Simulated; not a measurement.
**Simulated STM of Ag(110) with every third atom of each close-packed row removed**

The cell holds 14 atoms: 14 Ag. Cell: a = 4.090 Å, b = 8.676 Å, c = 22.784 Å, α = 90.0°, β = 90.0°, γ = 90.0°. Vacuum lies along c.

- method: plane-wave DFT, PBEsol, built-in PAW; Tersoff-Hamann images (and 3 further levels or steps)
- program: unnamed code
- settings of one run: cutoff 420 eV, 14×8×1 k-mesh, Fermi-Dirac occupations, smearing width 0.05 eV, surface Ag(110) with every third atom of each close-packed row removed, biases (-0.3, -1, -2, 0.3, 1, 2) V, heights (2.5, 4) Å, PAW set soft 2
- cost: 6 runs, 8.6 min in all on 4 threads of AMD EPYC 9R14 (Zen 4), shared host (the runs of this entry)
- notes: The program’s warnings: xc potential rough in thin density. The in-plane cell was held at the value typed in, not relaxed. Spin-orbit coupling is left out, which matters for the bands of elements this heavy.
- work function: 4.27 eV
- filled states, sample bias -0.3 V, setpoint the mean density at 2.5 Å: corrugation 1.0 Å, highest over Ag
- filled states, sample bias -0.3 V, setpoint the mean density at 4 Å: corrugation 0.54 Å, highest over Ag
- filled states, sample bias -1 V, setpoint the mean density at 2.5 Å: corrugation 1.1 Å, highest over Ag
- filled states, sample bias -1 V, setpoint the mean density at 4 Å: corrugation 0.72 Å, highest 1.4 Å off the nearest upper atom (Ag)
- filled states, sample bias -2 V, setpoint the mean density at 2.5 Å: corrugation 1.2 Å, highest over Ag
- filled states, sample bias -2 V, setpoint the mean density at 4 Å: corrugation 0.79 Å, highest 1.4 Å off the nearest upper atom (Ag)
- empty states, sample bias +0.3 V, setpoint the mean density at 2.5 Å: corrugation 0.93 Å, highest over Ag
- empty states, sample bias +0.3 V, setpoint the mean density at 4 Å: corrugation 0.59 Å, highest over Ag
- empty states, sample bias +1 V, setpoint the mean density at 2.5 Å: corrugation 1.1 Å, highest over Ag
- empty states, sample bias +1 V, setpoint the mean density at 4 Å: corrugation 0.80 Å, highest 1.4 Å off the nearest upper atom (Ag)
- empty states, sample bias +2 V, setpoint the mean density at 4 Å: corrugation 0.92 Å, highest 1.4 Å off the nearest upper atom (Ag)

The bright spots lie over Ag or, by bias and height, over a site between the upper atoms in the filled states and over Ag or, by bias and height, over a site between the upper atoms in the empty states, with corrugations from 0.54 to 1.2 Å. Between 3 and 5 Å the density falls as exp(−2κz) with κ from 0.90 to 1.18 Å⁻¹, so the current drops by a factor of 6.1 to 11 per ångström.

[Hosts, paths, dates, database ids (printed as entryN), source tags and the programs' standing remarks are cut or masked in the printed files.]
